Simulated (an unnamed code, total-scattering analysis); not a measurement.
**Al2O3: neutron weights and totals by hand**

A simulated model of Al2O3 at 2500 K, fixed volume (mean pressure 3.3 GPa), from ab initio molecular dynamics with the unnamed code (PBE, plane waves, PAW set soft_1, Nose-Hoover chain, no spin, fixed volume). The average runs over 1.48 ps of 70 atoms, so shells between rare elements are rough. Mean temperature 2442 K, largest m.s.d. 2.13 Å², energy drift -59 meV an atom (last third less first, no steady trend); the first quarter of the run is discarded. Preparation: last frame of a classical run of this cell, a melt at this density, then 0.5 ps at 2500 K with a cheaper basis and a friction of 10 ps⁻¹ (mean temperature of the first stage 2657 K), too short to forget the start in full. So short a stretch relaxes bonds and nearest shells but still remembers its start. It is a liquid as far as so short a run tells. Atom fractions Al 0.4000, O 0.6000; masses Al 26.982, O 15.999 u; density 2.8500 g/cm³; coherent lengths Al 3.449, O 5.8037 fm. Faber–Ziman partials at a few Q:

| Q (Å⁻¹) | S O–O | S Al–O | S Al–Al |
| --- | --- | --- | --- |
| 2.40 | 1.769 | -0.680 | 2.787 |
| 2.70 | 2.714 | -0.933 | 2.078 |
| 4.60 | 1.107 | 1.531 | 1.292 |

The pair function g(AlO), r in Å, every 0.06 Å up to its first minimum: 1.47 0.02, 1.53 0.19, 1.59 1.02, 1.65 2.87, 1.71 4.38, 1.77 5.63, 1.83 5.05, 1.89 4.12, 1.95 3.17, 2.01 2.01, 2.07 1.35, 2.13 1.00, 2.19 0.70, 2.25 0.52, 2.31 0.43, 2.37 0.38, 2.43 0.31, 2.49 0.28, 2.55 0.25.

**Tasks.** (a) The number density. (b) The neutron weights. (c) The neutron S(Q) at the listed Q. (d) The Bhatia–Thornton terms S_NN and S_CC there. (e) The number of O around Al.

(a) The mean mass is 0.4000×26.982 + 0.6000×15.999 = 20.392 u, so ρ₀ = 2.8500/(20.392 × 1.66054) = 0.08417 Å⁻³.

(b) ⟨b⟩ = 0.4000×3.449 + 0.6000×5.8037 = 4.862 fm. The weight of a pair is ci cj bi bj (2 − δij)/⟨b⟩²: O–O 0.513, Al–O 0.406, Al–Al 0.081; they sum to 1.000.

(c) S = 1 + Σ w (Sij − 1). At 2.40 Å⁻¹: 1 + 0.394 − 0.683 + 0.144 = 0.855; O–O pushes up most; Al–O pulls down most. At 2.70 Å⁻¹: 1 + 0.879 − 0.786 + 0.087 = 1.180; O–O pushes up most; Al–O pulls down most. At 4.60 Å⁻¹: 1 + 0.055 + 0.216 + 0.024 = 1.295; Al–O pushes up most.

(d) S_NN = c₁²S₁₁ + c₂²S₂₂ + 2c₁c₂S₁₂ and S_CC = c₁c₂[1 + c₁c₂(S₁₁ + S₂₂ − 2S₁₂)], with 1 = Al: 2.40 Å⁻¹: S_NN = 0.76, S_CC/(c₁c₂) = 2.42; 2.70 Å⁻¹: S_NN = 0.86, S_CC/(c₁c₂) = 2.60; 4.60 Å⁻¹: S_NN = 1.34, S_CC/(c₁c₂) = 0.84. A random mixture has S_CC/(c₁c₂) = 1; a value well above it means concentration waves of period 2π/Q: alternation near the main peak or below it, clustering toward Q = 0.

(e) n = 4πρ₀ c(O) Σ r² g Δr. The sum Σ r² g over the listed points is 119.1 Å², so n = 4π × 0.08417 × 0.6000 × 119.1 × 0.06 = 4.53; counting pairs in the frames up to 2.60 Å gives 4.57; the coarse grid accounts for the difference. By balance, each O has n c(Al)/c(O) = 3.02 Al.

Measured cost of this study's runs, whether or not they are used above (unnamed code, PBE, Al2O3, 70 atoms, k-mesh 1×1×1), all on 4 threads of Arm Neoverse V1, shared host:

| run | cutoff | wall time |
| --- | --- | --- |
| dynamics stopped short of 339 steps | 320 eV | 16 min |
| dynamics of 1307 steps | 420 eV | 81 min |
